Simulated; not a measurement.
# CsTe4Cl (built on the sites of a database entry of KClO4): phonon inputs changed

Which inputs matter for the phonons of CsTe4Cl (built on the sites of a database entry of KClO4), and which break the run?

Program: an electronic-structure code. Level of theory: DFT PBE, scalar-relativistic, plane waves, norm-conserving pseudopotentials. Results are calculated unless marked as measured.

The structure was built from a prototype and need not be the compound's stable phase.

### Step 1. The structure

The structure is cubic, space group F-43m (No. 216). Conventional cell: a = 10.994 Å, b = 10.994 Å, c = 10.994 Å, α = 90.00°, β = 90.00°, γ = 90.00°. Cs has 12 Te at 4.50 Å nearest. Nearest to Cl lie 4 Te at 2.84 Å. Nearest to Te lie 1 Cl at 2.84 Å and 3 Te at 3.14 Å and 3 Cs at 4.50 Å. Farther neighbours and most contacts between anions are not listed.

### Step 2. Linear response at the zone centre

The cell comes from relaxations at this level that are not shown. The zone centre is the only wavevector solved here; it holds the modes that light can see, as far as symmetry allows. No field response is asked, since the mesh shows no gap.

Contents of input.yaml:

```yaml
crystal:
  lattice:
    - [0.0, 5.4968679987, 5.4968679987]
    - [5.4968679987, 0.0, 5.4968679987]
    - [5.4968679987, 5.4968679987, 0.0]
  atoms:
    - { symbol: Cs, position: [0.5, 0.5, 0.5] }
    - { symbol: Cl, position: [0.0, 0.0, 0.0] }
    - { symbol: Te, position: [0.1491198311, 0.1491198311, 0.1491198311] }
    - { symbol: Te, position: [0.5526405066, 0.1491198311, 0.1491198311] }
    - { symbol: Te, position: [0.1491198311, 0.1491198311, 0.5526405066] }
    - { symbol: Te, position: [0.1491198311, 0.5526405066, 0.1491198311] }
kpoints:
  mp_grid: { grid: [6, 6, 6] }
hamiltonian:
  xc: pbe
  pseudopotentials: { kind: nc }
scf:
  occupations: { method: methfessel_paxton, width: 0.2 }
output:
  eigenvalues: true
phonons:
  method: dfpt
```

Launch:

```sh
dft run input.yaml --threads 4 --pin off --max-ram 14336MiB --backend cpu --events-out ev --progress --plain --runs-dir out
```

Numbers of over 12 decimals in the logs are rounded to 6 here.

Output:

```text
Engine: dft, aarch64-unknown-linux-gnu
Pseudopotentials: kind: nc
Pseudopotential: Cs, nc, valence charge 9, recommended cutoff 680.284656 eV (normal), Cs.nc.paw
Pseudopotential: Cl, nc, valence charge 7, recommended cutoff 789.130201 eV (normal), Cl.nc.paw (PseudoDojo's, or run here from an input of PseudoDojo's: the run reads no file of this project's for it)
Pseudopotential: Te, nc, valence charge 16, recommended cutoff 1120 eV (normal), Te.nc.paw
Functional definition: PBE
  parameter kappa = 0.804
  parameter beta = 0.066725
  exchange = pbe_x(kappa = kappa, mu = beta*pi^2/3)
  correlation = pbe_c(beta = beta)
Crystal: 6 atoms, lattice volume = 332.182 Å³
Basis set: ecut = 1120 eV, 28325 PW (Γ), exchange–correlation on 180×180×180 points (8 copies of the dense FFT grid, shifted against one another)
Bands: 48, of which v1, the nominal top of the filled ones, is band 40 counted from 1 (39 counted from 0)
Symmetry: 24 space group operations
k-points: 68 of 216 (irreducible under 2 space group operations, time reversal used)
Non-local potential: Cs, projectors of the file, l = 0: 2, l = 1: 2, l = 2: 2, l = 3: 2
Non-local potential: Cl, projectors of the file, l = 0: 2, l = 1: 2, l = 2: 2
Non-local potential: Te, projectors of the file, l = 0: 3, l = 1: 3, l = 2: 2, l = 3: 2
Initial density: superposition of atomic densities (chi_scale 0.1, normalization cell, long waves kept (reshape's long-wave potential 0.01 eV rms))
Initial wavefunctions: pseudopotential atomic-orbital guess
Functional: x = pbe(κ = 0.804, μ = 0.219515), c = pbe(β = 0.066725)
SCF iter   1: F=—  HF=-12940.210693 eV  |F-HF|=—  |Δ(HF+E_count)|=         —  Δρ=4.65e-2  dr2=2.47e1  ethr=3.10e-3  ⟨swp⟩=16.5  Hψ=22086  notcnv=0
preconditioner: auto → LDOS  [metal: Δε(μ)=0.030 eV  Ē_g=8.205 eV  σ=0.200 eV  W_gap=0.13  n_scr=58 (ndim 8)  ℏωp=12.6 eV  f_vac=0.253  D(μ)=11.64/eV (n_scr^D=88)  β→1.0]
SCF iter   2: F=—  HF=-12936.622147 eV  |F-HF|=—  |Δ(HF+E_count)|=    3.59e0  S|Δr|=    0.00e0  Δρ=1.47e-2  dr2=2.24e0  ethr=3.10e-3  ⟨swp⟩=6.3  Hψ=6806  notcnv=0  defer=136
SCF iter   3: F=—  HF=-12936.172177 eV  |F-HF|=—  |Δ(HF+E_count)|=   4.50e-1  S|Δr|=    0.00e0  Δρ=6.04e-3  dr2=3.58e-1  ethr=2.80e-3  ⟨swp⟩=4.3  Hψ=5135  notcnv=0  defer=132
SCF iter   4: F=—  HF=-12936.101475 eV  |F-HF|=—  |Δ(HF+E_count)|=   7.07e-2  S|Δr|=    0.00e0  Δρ=2.46e-3  dr2=5.87e-2  ethr=4.47e-4  ⟨swp⟩=3.6  Hψ=5395  notcnv=0  defer=129
SCF iter   5: F=—  HF=-12936.087882 eV  |F-HF|=—  |Δ(HF+E_count)|=   1.36e-2  S|Δr|=    0.00e0  Δρ=5.66e-4  dr2=1.70e-3  ethr=7.33e-5  ⟨swp⟩=2.5  Hψ=4724  notcnv=0  defer=124
SCF iter   6: F=—  HF=-12936.087751 eV  |F-HF|=—  |Δ(HF+E_count)|=   1.31e-4  S|Δr|=    0.00e0  Δρ=1.70e-4  dr2=1.76e-4  ethr=2.12e-6  ⟨swp⟩=4.0  Hψ=7579  notcnv=0  defer=124
SCF iter   7: F=—  HF=-12936.088139 eV  |F-HF|=—  |Δ(HF+E_count)|=   3.88e-4  S|Δr|=    0.00e0  Δρ=5.33e-5  dr2=2.94e-5  ethr=2.20e-7  ⟨swp⟩=3.0  Hψ=6534  notcnv=0  defer=124
SCF iter   8: F=—  HF=-12936.088133 eV  |F-HF|=—  |Δ(HF+E_count)|=   6.35e-6  S|Δr|=    0.00e0  Δρ=1.13e-5  dr2=9.77e-7  ethr=3.67e-8  ⟨swp⟩=2.1  Hψ=4099  notcnv=0  defer=124
SCF iter   9: F=—  HF=-12936.088133 eV  |F-HF|=—  |Δ(HF+E_count)|=   1.58e-7  S|Δr|=    0.00e0  Δρ=2.28e-6  dr2=4.65e-8  ethr=1.22e-9  ⟨swp⟩=3.1  Hψ=4955  notcnv=0  defer=124
SCF iter  10: F=—  HF=-12936.088133 eV  |F-HF|=—  |Δ(HF+E_count)|=   7.88e-9  S|Δr|=    0.00e0  Δρ=4.25e-7  dr2=1.32e-9  ethr=5.81e-11  ⟨swp⟩=3.0  Hψ=4415  notcnv=0  defer=124
SCF iter  11: F=—  HF=-12936.088133 eV  |F-HF|=—  |Δ(HF+E_count)|=  2.04e-10  S|Δr|=    0.00e0  Δρ=9.68e-8  dr2=2.84e-11  ethr=1.65e-12  ⟨swp⟩=4.4  Hψ=8050  notcnv=0  defer=124
SCF iter  12: F=-12936.088133 eV  HF=-12936.088133 eV  |F-HF|=9.09e-12  |Δ(HF+E_count)|=  3.64e-12  S|Δr|=    0.00e0  Δρ=1.31e-8  dr2=1.30e-12  ethr=1.00e-12  ⟨swp⟩=29.6  Hψ=29793  notcnv=0
SCF 1 converged in 12 iterations: F = -12936.088133 eV  dr2 = 1.30e-12
DFPT response loops at Γ: preconditioner auto → none (partly filled bands, converged f_vac=0.282); β = 0.50; Broyden in place of MSR1
the run's response loops start from zero, take more passes and end by a threshold: the memory limit or budget leaves too little room for the subspace of the ground state's own states beside the solves, or none could be made (phonons.method)
SCF converged after 12 iterations
Stability not checked: this state was not tested for a lower state beside it, because cold or Methfessel-Paxton smearing, or corrected tetrahedra, fill the levels in a way that the test cannot read (fill_not_monotonic; see scf.lower_state_search)
Free energy (F): -12936.088133 eV
Harris-Foulkes:  -12936.088133 eV  (|F-HF|=9.09e-12)
Internal energy: -12936.073284 eV  (E = F + TS)
E sigma→0 (E₀):  -12936.084420 eV
Entropy (-TS):   -0.014849 eV (-2.475 meV/atom)
Fermi energy:    3.469198 eV
--- Per-component energies (eV) ---
  E_band       = -1491.310255
  E_kinetic    = 7268.244530
  E_local      = -13441.830472  (includes V_loc(G=0)·N_el)
  E_nonlocal   = -3652.752478
  E_hartree    = 5140.573964
  E_xc         = -3289.239430
  E_vxc        = -1946.119721  (∫ρ·V_xc dr)
  E_ewald      = -4961.069397
  E_smearing   = -0.014849  (= −TS)
  E_closure    = 0.000000  (closes the sum)
  Σ components = -12936.088133   (vs F -12936.088133, Δ=0.00e0)
--- Band table (eV; the first three rows and the last of 68) ---
  k-point 0: bands = [... 36 lower, 1.2675, 1.2675, 3.7152, 3.7152, 3.7152, 4.4826, 4.4826, 4.4826, ... 4 higher]
  k-point 1: bands = [... 36 lower, 1.2313, 1.2313, 3.5629, 3.5629, 3.7180, 4.3606, 4.5637, 4.5637, ... 4 higher]
  k-point 2: bands = [... 36 lower, 1.1673, 1.1673, 3.3270, 3.3270, 3.7235, 4.1508, 4.6684, 4.6684, ... 4 higher]
  k-point 67: bands = [... 36 lower, 1.1447, 1.1447, 3.2281, 3.2281, 3.7263, 4.0492, 4.7067, 4.7067, ... 4 higher]
--- Phonons (Γ-DFPT): 3 representative perturbations + reference, on 68 of 216 k-points (Σ response iterations 28) ---
  k mesh reduced under 2 symmetry operations, with k and −k counted as one. Each operation leaves every solved perturbation unchanged. A smaller set is not used because it would not reduce the number of displacements times k-points to solve
  ASR residual: 7.348e-4 → 0.000e0 eV/Å²; symmetrization residual: 1.736e-4 eV/Å²
  ASR residual per site (eV/Å²): 1.99e-4 7.35e-4 4.17e-4 4.17e-4 4.17e-4 4.17e-4
  Γ frequencies (cm⁻¹): -76.82 -76.82 -66.06 -66.06 -66.06 0.00 0.00 0.00 16.73 16.73 16.73 31.71 31.71 31.71 124.81 124.81 124.81 165.62
  non-analytic LO–TO correction: not included (Born effective charges unavailable; polar crystals: no LO–TO splitting at Γ)
```

Elapsed: 26 min, on 4 threads of Arm Neoverse V2, shared host; peak memory 13 GiB.

Reading the cycles: dr2 is the Hartree energy of the density residual (eV), the measure of convergence; HF is the Harris–Foulkes estimate of the energy, which meets the free energy F at convergence.

This step gave:

```
volume per atom                                         : 55.36 Å³
gap on the k-mesh                                       : 0 eV
sum-rule residual before enforcement                    : 7.35e-4 eV/Å²
point group                                             : -43m
highest optical mode at the zone centre (no LO-TO term) : 165.6 cm⁻¹
lowest optical zone-centre mode                         : -76.82 cm⁻¹
```

Patterns of degenerate modes are one choice out of their space. The modes at Γ (shares of kinetic energy by element, %) (negative means imaginary):

```
mode  frequency (cm⁻¹)  symmetry  Cs %  Cl %  Te %
   1             -76.8         E     0     0   100
   2             -76.8         E     0     0   100
   3             -66.1        T2     3     0    96
   4             -66.1        T2     3     0    96
   5             -66.1        T2     3     0    96
   6               0.0  acoustic    20     5    75
   7               0.0  acoustic    20     5    75
   8               0.0  acoustic    20     5    75
   9              16.7        T2    77     2    21
  10              16.7        T2    77     2    21
  11              16.7        T2    77     2    21
  12              31.7        T1     0     0   100
  13              31.7        T1     0     0   100
  14              31.7        T1     0     0   100
  15             124.8        T2     0    93     7
  16             124.8        T2     0    93     7
  17             124.8        T2     0    93     7
  18             165.6        A1     0     0   100
```

Displacements in mode 1 (-76.8 cm⁻¹), the largest set to 1:
```
Cs1  0.00  0.00  0.00
Cl2  0.00  0.00  0.00
Te3 -0.69  1.00 -0.31
Te4 -0.69 -1.00  0.31
Te5  0.69 -1.00 -0.31
Te6  0.69  1.00  0.31
```

Displacements in mode 5 (-66.1 cm⁻¹), the largest set to 1:
```
Cs1 -0.51  0.00  0.02
Cl2 -0.30  0.00  0.01
Te3  0.18 -0.92 -0.98
Te4  0.13  1.00  0.95
Te5  0.11 -1.00  0.96
Te6  0.20  0.93 -0.96
```

Before it was imposed, the acoustic sum rule was missed by 7.3e-4 eV/Å². Small misses are needed for a sound result but don't prove that mesh and cutoff are converged. The lowest optical mode is imaginary, 76.8i cm⁻¹, so the energy falls along it.

### Step 3. Test: a path without a q mesh

The change under test: a path without a q mesh. Against the base run the input also has a cap on SCF iterations.

Changes to input.yaml since step 2:

```diff
@@ -19,2 +19,3 @@
   occupations: { method: methfessel_paxton, width: 0.2 }
+  max_iter: 70
 output:
@@ -23 +24,2 @@
   method: dfpt
+  qpath: { path: [[0, 0, 0], [0.5, 0, 0]], npoints: 10 }
```

Output:

```text
Error: invalid value for `phonons.qpath`: set with method: dfpt but no qmesh — the dispersion is interpolated from the force constants that qmesh's solves give; without qmesh the run has at most the zone centre's force constants, and it interpolates nothing from them; set qmesh ([4, 4, 4], say), the mesh of wave vectors that is solved, alongside qpath
```

Run time: 0.02 s. Hardware: 4 threads; peak memory 0.031 GiB.

The input was rejected at the start.

The program's message: “Error: invalid value for `phonons.qpath`: set with method: dfpt but no qmesh — the dispersion is interpolated from the force constants that qmesh's solves give; without qmesh the run has at most the z …”

The fault put into the input: a path without a q mesh.

### Step 4. Test: a typed displacement of 0.0005 Å

The change under test: a typed displacement of 0.0005 Å. A short step drowns in force noise and a long one picks up anharmonic terms. Against the base run the input also has finite displacements, to which this key belongs, in place of linear response, in the unit cell.

Changes to input.yaml since step 3:

```diff
@@ -19,3 +19,2 @@
   occupations: { method: methfessel_paxton, width: 0.2 }
-  max_iter: 70
 output:
@@ -23,3 +22,4 @@
 phonons:
-  method: dfpt
-  qpath: { path: [[0, 0, 0], [0.5, 0, 0]], npoints: 10 }
+  method: fd
+  supercell: [1, 1, 1]
+  amplitude: 0.0005
```

Output:

```text
[... 10 set-up lines as in the run before ...]
Crystal: 6 atoms, lattice volume = 332.182 Å³
Basis set: ecut = 1120 eV, 28325 PW (Γ), exchange–correlation on 180×180×180 points (8 copies of the dense FFT grid, shifted against one another)
Bands: 48, of which v1, the nominal top of the filled ones, is band 40 counted from 1 (39 counted from 0)
[... 1 set-up line as in the run before ...]
k-points: 16 of 216 (time reversal used)
[... 6 set-up lines as in the run before ...]
SCF iter   1: F=—  HF=-12940.210691 eV  |F-HF|=—  |Δ(HF+E_count)|=         —  Δρ=4.65e-2  dr2=2.47e1  ethr=3.10e-3  ⟨swp⟩=16.5  Hψ=5144  notcnv=0
preconditioner: auto → LDOS  [metal: Δε(μ)=0.030 eV  Ē_g=8.205 eV  σ=0.200 eV  W_gap=0.13  n_scr=58 (ndim 8)  ℏωp=12.6 eV  f_vac=0.253  D(μ)=11.64/eV (n_scr^D=88)  β→1.0]
SCF iter   2: F=—  HF=-12936.622930 eV  |F-HF|=—  |Δ(HF+E_count)|=    3.59e0  S|Δr|=    0.00e0  Δρ=1.47e-2  dr2=2.25e0  ethr=3.10e-3  ⟨swp⟩=6.1  Hψ=1598  notcnv=0  defer=36
SCF iter   3: F=—  HF=-12936.170273 eV  |F-HF|=—  |Δ(HF+E_count)|=   4.53e-1  S|Δr|=    0.00e0  Δρ=5.99e-3  dr2=3.55e-1  ethr=2.81e-3  ⟨swp⟩=4.4  Hψ=1213  notcnv=0  defer=33
SCF iter   4: F=—  HF=-12936.101115 eV  |F-HF|=—  |Δ(HF+E_count)|=   6.92e-2  S|Δr|=    0.00e0  Δρ=2.37e-3  dr2=5.48e-2  ethr=4.43e-4  ⟨swp⟩=3.7  Hψ=1254  notcnv=0  defer=33
SCF iter   5: F=—  HF=-12936.087887 eV  |F-HF|=—  |Δ(HF+E_count)|=   1.32e-2  S|Δr|=    0.00e0  Δρ=5.39e-4  dr2=1.56e-3  ethr=6.85e-5  ⟨swp⟩=2.6  Hψ=1158  notcnv=0  defer=28
SCF iter   6: F=—  HF=-12936.087732 eV  |F-HF|=—  |Δ(HF+E_count)|=   1.55e-4  S|Δr|=    0.00e0  Δρ=1.33e-4  dr2=1.35e-4  ethr=1.95e-6  ⟨swp⟩=3.6  Hψ=1559  notcnv=0  defer=28
SCF iter   7: F=—  HF=-12936.088137 eV  |F-HF|=—  |Δ(HF+E_count)|=   4.05e-4  S|Δr|=    0.00e0  Δρ=4.40e-5  dr2=2.15e-5  ethr=1.68e-7  ⟨swp⟩=2.6  Hψ=1312  notcnv=0  defer=28
SCF iter   8: F=—  HF=-12936.088133 eV  |F-HF|=—  |Δ(HF+E_count)|=   4.63e-6  S|Δr|=    0.00e0  Δρ=9.87e-6  dr2=6.30e-7  ethr=2.68e-8  ⟨swp⟩=2.2  Hψ=987  notcnv=0  defer=28
SCF iter   9: F=—  HF=-12936.088133 eV  |F-HF|=—  |Δ(HF+E_count)|=   7.63e-8  S|Δr|=    0.00e0  Δρ=2.52e-6  dr2=4.18e-8  ethr=7.87e-10  ⟨swp⟩=3.2  Hψ=1322  notcnv=0  defer=28
SCF iter  10: F=—  HF=-12936.088133 eV  |F-HF|=—  |Δ(HF+E_count)|=   7.21e-9  S|Δr|=    0.00e0  Δρ=4.16e-7  dr2=1.02e-9  ethr=5.22e-11  ⟨swp⟩=2.7  Hψ=1223  notcnv=0  defer=28
[...]
SCF 1 converged in 12 iterations: F = -12936.088133 eV  dr2 = 8.05e-13
Symmetry: 4 space group operations
k-points: 46 of 216 (time reversal used)
[...]
SCF 2 converged in 9 iterations: F = -12936.088132 eV  dr2 = 1.22e-14
[...]
SCF 3 converged in 8 iterations: F = -12936.088133 eV  dr2 = 2.35e-14
Symmetry: 2 space group operations
k-points: 68 of 216 (time reversal used)
[...]
```

Elapsed: 3.4 min, on 4 threads; peak memory 3.7 GiB.

The run was cut off at the time limit after its SCF cycle had converged; no result of it is taken.

### Step 5. Results

```json
{
 "highest optical mode at the zone centre (no LO-TO term), base": "166 cm⁻¹",
 "lowest optical zone-centre mode, base": "-76.8 cm⁻¹"
}
```

**Reading.** With a path without a q mesh the run was refused at the start: a path without a q mesh. With a typed displacement of 0.0005 Å the run was stopped at its time limit after 206 s, which says nothing on the setting. The base run itself has imaginary modes: it ran to its end, but the structure is not a minimum. With no gap, or one that is small against the smearing, the frequencies hang on the k mesh and the smearing, most of all near Kohn anomalies. A semilocal functional can close a gap that the real compound would have, so the metallic treatment may be an artefact of the level. Spin-orbit coupling is left out, which can matter for the heavy elements here. The starting cell was built on a prototype and not taken from a measurement, so the phase need not exist. These are harmonic frequencies at zero temperature: anharmonic shifts, linewidths and thermal expansion are left out.

[Logs are printed without paths, hosts, clocks, repeated set-up lines and the standing remarks that a program may print on its own settings, such as how far it seeks lower states.]

[Hosts, paths, dates, database ids (printed as entryN), source tags and the programs' standing remarks are cut or masked in the printed files.]
